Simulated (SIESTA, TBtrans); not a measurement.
# Green-function transport: 1,2-ethanediamine between adatoms on two Au(111) faces, 3 x 3 cell

A study of how the conductance of 1,2-ethanediamine between adatoms on two Au(111) faces, 3 x 3 cell changes with the level of theory. The current runs along the third cell vector; the first and last atoms are layers of the leads.

Calculated with SIESTA 5.4.2 and TBtrans 5.4.2; PBE, numerical atomic orbitals (DZP), PseudoDojo norm-conserving files converted to PSML; other levels are named step by step, in the first sound run; inputs show where later runs differ.

This is a report of a sequence of runs, with most program output left out.

**1. Set-up**

The cell holds 86 atoms: 74 Au, 2 N, 8 H and 2 C. Cell: a = 8.846 Å, b = 8.846 Å, c = 28.727 Å, α = 90.0°, β = 90.0°, γ = 60.0°. Regions: left electrode layer, 27 atoms (27 Au); scattering region, 32 atoms (20 Au, 2 N, 8 H and 2 C); right electrode layer, 27 atoms (27 Au). The structure's axis is c.

**2. One principal layer of the lead**

The half-infinite leads enter through self-energies, which come from the Hamiltonian of one bulk principal layer. This run also gives the lead's Fermi level, to which the junction is matched.

ELEC.fdf reads:

```
SystemLabel ELEC
NumberOfAtoms 27
NumberOfSpecies 4
%block ChemicalSpeciesLabel
  1 79 Au
  2 7 N
  3 1 H
  4 6 C
%endblock ChemicalSpeciesLabel
LatticeConstant 1.0 Ang
%block LatticeVectors
  8.845906 0.000000 0.000000
  4.422953 7.660779 0.000000
  0.000000 0.000000 7.222652
%endblock LatticeVectors
AtomicCoordinatesFormat Ang
%block AtomicCoordinatesAndAtomicSpecies
  0.000000 0.000000 1.203775 1
  1.474318 2.553593 1.203775 1
  2.948635 5.107186 1.203775 1
  2.948635 0.000000 1.203775 1
  4.422953 2.553593 1.203775 1
  5.897271 5.107186 1.203775 1
  5.897271 0.000000 1.203775 1
  7.371588 2.553593 1.203775 1
  8.845906 5.107186 1.203775 1
  1.474318 0.851198 3.611326 1
  2.948635 3.404791 3.611326 1
  4.422953 5.958384 3.611326 1
  4.422953 0.851198 3.611326 1
  5.897271 3.404791 3.611326 1
  7.371588 5.958384 3.611326 1
  7.371588 0.851198 3.611326 1
  8.845906 3.404791 3.611326 1
  10.320223 5.958384 3.611326 1
  2.948635 1.702395 6.018877 1
  4.422953 4.255988 6.018877 1
  5.897271 6.809581 6.018877 1
  5.897271 1.702395 6.018877 1
  7.371588 4.255988 6.018877 1
  8.845906 6.809581 6.018877 1
  8.845906 1.702395 6.018877 1
  10.320223 4.255988 6.018877 1
  11.794541 6.809581 6.018877 1
%endblock AtomicCoordinatesAndAtomicSpecies
XC.Functional GGA
XC.Authors PBE
PAO.BasisSize DZP
PAO.EnergyShift 0.01 Ry
PAO.SplitNorm 0.15
Mesh.Cutoff 300 Ry
ElectronicTemperature 300 K
Spin non-polarized
MaxSCFIterations 200
SCF.MustConverge true
SCF.DM.Tolerance 0.0001
SCF.H.Tolerance 0.001 eV
SCF.Mixer.Method Pulay
SCF.Mixer.Weight 0.05
SCF.Mixer.History 10
WriteMullikenPop 1
%block kgrid.MonkhorstPack
  4 0 0 0.0
  0 4 0 0.0
  0 0 14 0.0
%endblock kgrid.MonkhorstPack
Diag.ParallelOverK true
TS.HS.Save true
TS.DE.Save true
```

Started as:

```sh
OMP_NUM_THREADS=1 mpirun -n 4 siesta ELEC.fdf > dzp.lead.out
```

Wall time 3.2 min (4 MPI ranks of Arm Neoverse V1, shared host); peak memory 1.1 GiB.

Numbers from this step:

```yaml
free_energy: -108849.9761 eV
fermi_energy: -1.566 eV
orbitals: 513
largest_coupling_past_the_next_principal_layer: 0 eV
```

SIESTA lists orbital radii in bohr. The longest on the lead's atoms, 6.13 bohr, is 3.24 Å, so two such orbitals overlap up to 6.49 Å; the nearest atoms of layers two apart are 9.78 Å apart. The projectors of the pseudopotentials let the Hamiltonian reach a little farther than the overlap.

A principal layer may touch only the next one. The stored Hamiltonian has no element past the next layer.

**3. The junction at zero bias, case PBE, DZP**

This step: PBE, numerical atomic orbitals (DZP), PseudoDojo norm-conserving files converted to PSML; periodic run of the junction (SIESTA 5.4.2).

The junction runs as a periodic cell, and its Hamiltonian is saved for the transmission.

DEV.fdf reads:

```
SystemLabel DEV
NumberOfAtoms 86
NumberOfSpecies 4
%block ChemicalSpeciesLabel
  1 79 Au
  2 7 N
  3 1 H
  4 6 C
%endblock ChemicalSpeciesLabel
LatticeConstant 1.0 Ang
%block LatticeVectors
  8.845906 0.000000 0.000000
  4.422953 7.660779 0.000000
  0.000000 0.000000 28.726633
%endblock LatticeVectors
AtomicCoordinatesFormat Ang
%block AtomicCoordinatesAndAtomicSpecies
  0.000000 0.000000 1.203775 1
  1.474318 2.553593 1.203775 1
  2.948635 5.107186 1.203775 1
  2.948635 0.000000 1.203775 1
  4.422953 2.553593 1.203775 1
  5.897271 5.107186 1.203775 1
  5.897271 0.000000 1.203775 1
  7.371588 2.553593 1.203775 1
  8.845906 5.107186 1.203775 1
  1.474318 0.851198 3.611326 1
  2.948635 3.404791 3.611326 1
  4.422953 5.958384 3.611326 1
  4.422953 0.851198 3.611326 1
  5.897271 3.404791 3.611326 1
  7.371588 5.958384 3.611326 1
  7.371588 0.851198 3.611326 1
  8.845906 3.404791 3.611326 1
  10.320223 5.958384 3.611326 1
  2.948635 1.702395 6.018877 1
  4.422953 4.255988 6.018877 1
  5.897271 6.809581 6.018877 1
  5.897271 1.702395 6.018877 1
  7.371588 4.255988 6.018877 1
  8.845906 6.809581 6.018877 1
  8.845906 1.702395 6.018877 1
  10.320223 4.255988 6.018877 1
  11.794541 6.809581 6.018877 1
  4.422953 2.553593 8.185672 1
  3.983956 2.300130 10.130698 2
  3.045787 2.697911 10.172473 3
  3.859399 1.288755 10.172479 3
  4.876420 3.833386 11.230838 3
  5.758020 2.306466 11.230848 3
  4.755731 2.745739 11.288684 4
  4.090167 2.361472 12.622847 4
  3.969459 1.273827 12.680687 3
  3.087886 2.800761 12.680688 3
  5.800116 2.409269 13.739053 3
  4.986516 3.818435 13.739066 3
  4.861951 2.807061 13.780834 2
  4.422953 2.553593 15.725859 1
  1.474318 0.851198 17.892655 1
  2.948635 3.404791 17.892655 1
  4.422953 5.958384 17.892655 1
  4.422953 0.851198 17.892655 1
  5.897271 3.404791 17.892655 1
  7.371588 5.958384 17.892655 1
  7.371588 0.851198 17.892655 1
  8.845906 3.404791 17.892655 1
  10.320223 5.958384 17.892655 1
  2.948635 1.702395 20.300205 1
  4.422953 4.255988 20.300205 1
  5.897271 6.809581 20.300205 1
  5.897271 1.702395 20.300205 1
  7.371588 4.255988 20.300205 1
  8.845906 6.809581 20.300205 1
  8.845906 1.702395 20.300205 1
  10.320223 4.255988 20.300205 1
  11.794541 6.809581 20.300205 1
  0.000000 0.000000 22.707756 1
  1.474318 2.553593 22.707756 1
  2.948635 5.107186 22.707756 1
  2.948635 0.000000 22.707756 1
  4.422953 2.553593 22.707756 1
  5.897271 5.107186 22.707756 1
  5.897271 0.000000 22.707756 1
  7.371588 2.553593 22.707756 1
  8.845906 5.107186 22.707756 1
  1.474318 0.851198 25.115307 1
  2.948635 3.404791 25.115307 1
  4.422953 5.958384 25.115307 1
  4.422953 0.851198 25.115307 1
  5.897271 3.404791 25.115307 1
  7.371588 5.958384 25.115307 1
  7.371588 0.851198 25.115307 1
  8.845906 3.404791 25.115307 1
  10.320223 5.958384 25.115307 1
  2.948635 1.702395 27.522857 1
  4.422953 4.255988 27.522857 1
  5.897271 6.809581 27.522857 1
  5.897271 1.702395 27.522857 1
  7.371588 4.255988 27.522857 1
  8.845906 6.809581 27.522857 1
  8.845906 1.702395 27.522857 1
  10.320223 4.255988 27.522857 1
  11.794541 6.809581 27.522857 1
%endblock AtomicCoordinatesAndAtomicSpecies
XC.Functional GGA
XC.Authors PBE
PAO.BasisSize DZP
PAO.EnergyShift 0.01 Ry
PAO.SplitNorm 0.15
Mesh.Cutoff 300 Ry
ElectronicTemperature 300 K
Spin non-polarized
MaxSCFIterations 200
SCF.MustConverge true
SCF.DM.Tolerance 0.0001
SCF.H.Tolerance 0.001 eV
SCF.Mixer.Method Pulay
SCF.Mixer.Weight 0.05
SCF.Mixer.History 10
WriteMullikenPop 1
%block kgrid.MonkhorstPack
  4 0 0 0.0
  0 4 0 0.0
  0 0 2 0.0
%endblock kgrid.MonkhorstPack
%block TS.Elecs
  Left
  Right
%endblock TS.Elecs
%block TS.Elec.Left
  HS ELEC.TSHS
  chemical-potential Left
  semi-inf-direction -A3
  electrode-position 1
  bulk false
  Eta 0.0001 eV
  Out-of-core true
  tbt.Out-of-core false
%endblock TS.Elec.Left
%block TS.Elec.Right
  HS ELEC.TSHS
  chemical-potential Right
  semi-inf-direction +A3
  electrode-position end -1
  bulk false
  Eta 0.0001 eV
  Out-of-core true
  tbt.Out-of-core false
%endblock TS.Elec.Right
%block TS.ChemPots
  Left
  Right
%endblock TS.ChemPots
%block TS.ChemPot.Left
  mu V/2
  contour.eq
    begin
      C-Left
      T-Left
    end
%endblock TS.ChemPot.Left
%block TS.Contour.C-Left
  part circle
  from -130.0 eV + V/2 to -10 kT + V/2
  points 40
  method g-legendre
%endblock TS.Contour.C-Left
%block TS.Contour.T-Left
  part tail
  from prev to inf
  points 10
  method g-fermi
%endblock TS.Contour.T-Left
%block TS.ChemPot.Right
  mu -V/2
  contour.eq
    begin
      C-Right
      T-Right
    end
%endblock TS.ChemPot.Right
%block TS.Contour.C-Right
  part circle
  from -130.0 eV - V/2 to -10 kT - V/2
  points 40
  method g-legendre
%endblock TS.Contour.C-Right
%block TS.Contour.T-Right
  part tail
  from prev to inf
  points 10
  method g-fermi
%endblock TS.Contour.T-Right
TS.Elecs.Neglect.Principal true
TS.Contours.Eq.Pole 2.5 eV
%block TS.Contours.nEq
  neq
%endblock TS.Contours.nEq
%block TS.Contour.nEq.neq
  part line
  from -|V|/2 - 5 kT to |V|/2 + 5 kT
  delta 0.02 eV
  method mid-rule
%endblock TS.Contour.nEq.neq
SaveElectrostaticPotential true
DM.UseSaveDM true
SolutionMethod diagon
TS.HS.Save true
```

Started as:

```sh
OMP_NUM_THREADS=1 mpirun -n 4 siesta DEV.fdf > dzp.scf0.out
```

Wall time 35 min (4 MPI ranks); peak memory 1.6 GiB.

This step gave:

| Quantity | Value |
| --- | --- |
| free energy | -299336.2992 eV |
| Fermi energy | -1.934 eV |
| orbitals | 1498 |

This run is periodic; the leads' self-energies come in only at the next step. The largest force on an atom between the electrode layers is 2.8 eV/Å, so this geometry lies well off its minimum at this level.

**4. T(E) at 0 V, case PBE, DZP**

This step: PBE, numerical atomic orbitals (DZP), PseudoDojo norm-conserving files converted to PSML; Hamiltonian of the periodic cell between leads' self-energies (TBtrans 5.4.2).

With the Hamiltonian fixed, the transmission follows on an energy grid along the real axis; no further self-consistency is needed.

TBT.fdf reads:

```
TS.Voltage 0 eV
TBT.HS DEV.TSHS
%block TBT.k
  4 0 0 0.0
  0 4 0 0.0
  0 0 1 0.0
%endblock TBT.k
%block TBT.Contour.line
  from -1.02 eV to 1.02 eV
  delta 0.04 eV
  method mid-rule
%endblock TBT.Contour.line
TBT.T.Bulk true
TBT.DOS.Gf true
TBT.T.Eig 3
TBT.Elecs.Eta 0.0001 eV
%include DEV.fdf
```

Started as:

```sh
OMP_NUM_THREADS=1 mpirun -n 4 tbtrans TBT.fdf > dzp.tbt0.out
```

The job ended after 33 min (4 MPI ranks; peak memory 0.64 GiB).

This step gave:

* transmission at the Fermi level: 0.01658
* open channels of the lead: 7.685
* conductance: 0.01671 G₀
* thermopower: -6.157 μV/K

One spin. Transmission against energy, zero at the Fermi level:

```
energy (eV)  transmission
     -1.000        0.0129
     -0.960        0.0128
     -0.880        0.0126
     -0.840        0.0126
     -0.800        0.0126
     -0.720        0.0128
     -0.680        0.0130
     -0.640        0.0131
     -0.560        0.0152
     -0.520        0.0169
     -0.440        0.0240
     -0.400        0.0279
     -0.360        0.0262
     -0.280        0.0166
     -0.240        0.0157
     -0.200        0.0155
     -0.120        0.0156
     -0.080        0.0158
     -0.040        0.0162
      0.000        0.0166
      0.040        0.0172
      0.080        0.0179
      0.120        0.0190
      0.200        0.0236
      0.240        0.0440
      0.280        0.0576
      0.360        0.0137
      0.400        0.0102
      0.440       0.00970
      0.520       0.00985
      0.560        0.0101
      0.640        0.0106
      0.680        0.0109
      0.720        0.0113
      0.800        0.0121
      0.840        0.0126
      0.880        0.0131
      0.960        0.0142
      1.000        0.0149
```

At the mean Fermi level; k in fractions of b1, b2. Transmission by k:

```
   k1         k2  weight        t
-0.25   6.80e-18   0.125  0.02079
    0          0  0.0625  2.31e-4
  0.5  -1.36e-17  0.0625  0.01456
-0.25       0.25   0.125  0.01289
    0       0.25   0.125  0.02079
 0.25       0.25   0.125  0.02052
  0.5       0.25   0.125  0.01712
-0.25        0.5   0.125  0.01712
    0        0.5  0.0625  0.01456
  0.5        0.5  0.0625  0.01753
```

One spin. Table of open channels of the lead by energy, zero at the Fermi level:

energy (eV), open channels of the lead and a bar from the least value:
```
   -1.000       5.69 
   -0.920       5.69 
   -0.880       5.69 
   -0.800       5.69 
   -0.720       5.69 
   -0.640       5.69 
   -0.600       5.81 ##
   -0.520       5.81 ##
   -0.440       6.56 #############
   -0.360       6.56 #############
   -0.320       7.68 ##############################
   -0.240       7.68 ##############################
   -0.160       7.68 ##############################
   -0.120       7.68 ##############################
   -0.040       7.68 ##############################
    0.000       7.68 ##############################
    0.040       7.68 ##############################
    0.120       7.68 ##############################
    0.160       7.68 ##############################
    0.240       7.31 ########################
    0.320       7.31 ########################
    0.360       7.31 ########################
    0.440       7.31 ########################
    0.520       7.31 ########################
    0.600       7.31 ########################
    0.640       7.31 ########################
    0.720       7.31 ########################
    0.800       7.31 ########################
    0.880       7.31 ########################
    0.920       7.31 ########################
    1.000       7.31 ########################
```

Eigenchannel transmission against energy, zero at the Fermi level:

```
energy (eV)  channel 1  channel 2
     -1.000     0.0128     1.2e-5
     -0.920     0.0127     1.2e-5
     -0.800     0.0126     1.1e-5
     -0.720     0.0128     1.1e-5
     -0.600     0.0140     1.1e-5
     -0.520     0.0169     1.1e-5
     -0.440     0.0240     1.1e-5
     -0.320     0.0200     1.2e-5
     -0.240     0.0156     1.3e-5
     -0.160     0.0155     1.5e-5
     -0.040     0.0161     1.7e-5
      0.000     0.0166     1.7e-5
      0.040     0.0171     1.8e-5
      0.160     0.0206     2.0e-5
      0.240     0.0439     2.2e-5
      0.320     0.0303     2.3e-5
      0.440    0.00968     1.9e-5
      0.520    0.00983     1.8e-5
      0.600     0.0103     2.0e-5
      0.720     0.0113     2.3e-5
      0.800     0.0121     2.5e-5
      0.920     0.0136     2.9e-5
      1.000     0.0149     3.2e-5
```

The conductance is 0.0167 G0. At the Fermi level one eigenchannel carries it, with T = 0.017 (means over the transverse mesh). The thermopower is negative, since T(E) rises through the Fermi level. By hand: With G0 = 2e²/h = 77.48 µS, G = 0.0167 × 77.48 µS = 1.29 µS, a resistance of 772 kΩ a cell. Mott's formula S = −(π²k²T/3e) d ln T/dE has the factor 7.33 µV/K × eV at 300 K; T(−0.05 eV) = 0.01608 and T(+0.05 eV) = 0.01735 give a slope of 0.760 per eV and S ≈ -5.57 µV/K, against -6.16 from the full integral.

**5. The junction at zero bias, case basis SZP**

This step: PBE, numerical atomic orbitals (SZP), PseudoDojo norm-conserving files converted to PSML; periodic run of the junction (SIESTA 5.4.2).

Changed here: basis SZP. A smaller basis is cheaper as a rule and a larger one more complete; the conductance shows what that is worth. The electrode was run again at this level first.

DEV.fdf: that of step 3 with these lines changed.

```diff
@@ -106,3 +106,3 @@
 XC.Authors PBE
-PAO.BasisSize DZP
+PAO.BasisSize SZP
 PAO.EnergyShift 0.01 Ry
```

Started as:

```sh
OMP_NUM_THREADS=1 mpirun -n 4 siesta DEV.fdf > szp.scf0.out
```

Run time: 13 min. Hardware: 4 MPI ranks; peak memory 1.4 GiB.

Numbers from this step:

- free energy: -299293.4328 eV
- Fermi energy: -1.774 eV
- orbitals: 1030

The largest force on an atom between the electrode layers is 3.9 eV/Å, so this geometry lies far from its minimum at this level.

**6. T(E) at 0 V, case basis SZP**

This step: PBE, numerical atomic orbitals (SZP), PseudoDojo norm-conserving files converted to PSML; Hamiltonian of the periodic cell between leads' self-energies (TBtrans 5.4.2).

TBT.fdf is that of step 4.

Started as:

```sh
OMP_NUM_THREADS=1 mpirun -n 4 tbtrans TBT.fdf > szp.tbt0.out
```

Run time: 11 min. Hardware: 4 MPI ranks; peak memory 0.4 GiB.

This step gave:

| Item | Value |
| --- | --- |
| transmission at the Fermi level | 0.01518 |
| conductance | 0.01541 G₀ |
| thermopower | -11.72 μV/K |

One spin. Transmission against energy, zero at the Fermi level:

```
energy (eV)  transmission
     -1.000       0.00926
     -0.960       0.00926
     -0.880       0.00941
     -0.840       0.00953
     -0.800       0.00968
     -0.720        0.0101
     -0.680        0.0103
     -0.640        0.0109
     -0.560        0.0129
     -0.520        0.0145
     -0.440        0.0192
     -0.400        0.0202
     -0.360        0.0182
     -0.280        0.0138
     -0.240        0.0133
     -0.200        0.0132
     -0.120        0.0136
     -0.080        0.0140
     -0.040        0.0145
      0.000        0.0152
      0.040        0.0161
      0.080        0.0173
      0.120        0.0193
      0.200        0.0443
      0.240        0.0421
      0.280        0.0235
      0.360        0.0101
      0.400       0.00952
      0.440       0.00955
      0.520        0.0100
      0.560        0.0104
      0.640        0.0112
      0.680        0.0116
      0.720        0.0122
      0.800        0.0133
      0.840        0.0140
      0.880        0.0148
      0.960        0.0167
      1.000        0.0178
```

The conductance is 0.0154 G0, 7.8 % under that of the case PBE, DZP. At the Fermi level one eigenchannel carries it, with T = 0.015 (means over the transverse mesh). The thermopower is negative, since T(E) rises through the Fermi level.

**7. Levels compared**

This step: transmission of one junction over levels of basis, functional and code, with cost (SIESTA post-processed).

The levels are set side by side. They share one geometry, unless a row names other leads, so they differ by the settings that each row names.

Times from shared hosts. Ladder, by row:

```
    level  program  T at E_F, sum over listed spins  conductance (G0)  r.m.s. of T(E) from the first row  core-minutes, all zero-bias steps
 PBE, DZP  TBtrans                          0.01658           0.01671                                  0                              281.7
basis SZP  TBtrans                          0.01518           0.01541                            0.00672                              103.2
```

1e-10 stands for smaller values and for energies where a level's lead has no channel. The transmission by energy, zero at the Fermi level:

```
energy (eV)  PBE, DZP  basis SZP
     -1.000    0.0129    0.00926
     -0.960    0.0128    0.00926
     -0.880    0.0126    0.00941
     -0.840    0.0126    0.00953
     -0.800    0.0126    0.00968
     -0.720    0.0128     0.0101
     -0.680    0.0130     0.0103
     -0.640    0.0131     0.0109
     -0.560    0.0152     0.0129
     -0.520    0.0169     0.0145
     -0.440    0.0240     0.0192
     -0.400    0.0279     0.0202
     -0.360    0.0262     0.0182
     -0.280    0.0166     0.0138
     -0.240    0.0157     0.0133
     -0.200    0.0155     0.0132
     -0.120    0.0156     0.0136
     -0.080    0.0158     0.0140
     -0.040    0.0162     0.0145
      0.000    0.0166     0.0152
      0.040    0.0172     0.0161
      0.080    0.0179     0.0173
      0.120    0.0190     0.0193
      0.200    0.0236     0.0443
      0.240    0.0440     0.0421
      0.280    0.0576     0.0235
      0.360    0.0137     0.0101
      0.400    0.0102    0.00952
      0.440   0.00970    0.00955
      0.520   0.00985     0.0100
      0.560    0.0101     0.0104
      0.640    0.0106     0.0112
      0.680    0.0109     0.0116
      0.720    0.0113     0.0122
      0.800    0.0121     0.0133
      0.840    0.0126     0.0140
      0.880    0.0131     0.0148
      0.960    0.0142     0.0167
      1.000    0.0149     0.0178
```

**8. Summary of results**

| Property | Result |
| --- | --- |
| conductance, PBE, DZP | 0.0167 G₀ |
| conductance, basis SZP | 0.0154 G₀ |

**Reading.** The conductance is 0.0167 G0 by PBE, DZP and spans 0.0154 (basis SZP) to 0.0167 G0 (PBE, DZP) over the 2 levels of the ladder counted here; side tests aren't counted. So the choice hardly matters here. Among rungs that give a conductance the cost spans 103 to 282 core-minutes on shared hosts, where costs within about 30 % count as alike and the number of cycles enters too; among the ladder's rungs the cheapest within 10 % of the conductance by PBE, DZP is basis SZP, a match at the Fermi level that need not hold over the whole curve. The geometry stands as built, unrelaxed; at zero bias the first case bears forces up to 2.8 eV/Å on atoms away from the electrode layers. Semilocal functionals misplace molecular levels, as a rule towards the Fermi level. The lower face lies in the electrode layer itself, so the junction's own Hamiltonian is kept there and the leads enter by their self-energies alone. The transverse mesh and the energy step were not refined, so the conductance is not shown to be converged. Spin-orbit coupling is left out. Of the session's 7 records, 1 is not shown: repeated electrode runs and relaxations, cycles of the same form as earlier ones, some side tests of settings, or summaries that rest on unsound runs.

[Logs are printed without paths, hosts, clocks, repeated set-up lines and the standing remarks that a program may print on its own settings, such as how far it seeks lower states.]

[Hosts, paths, dates, database ids (printed as entryN), source tags and the programs' standing remarks are cut or masked in the printed files.]
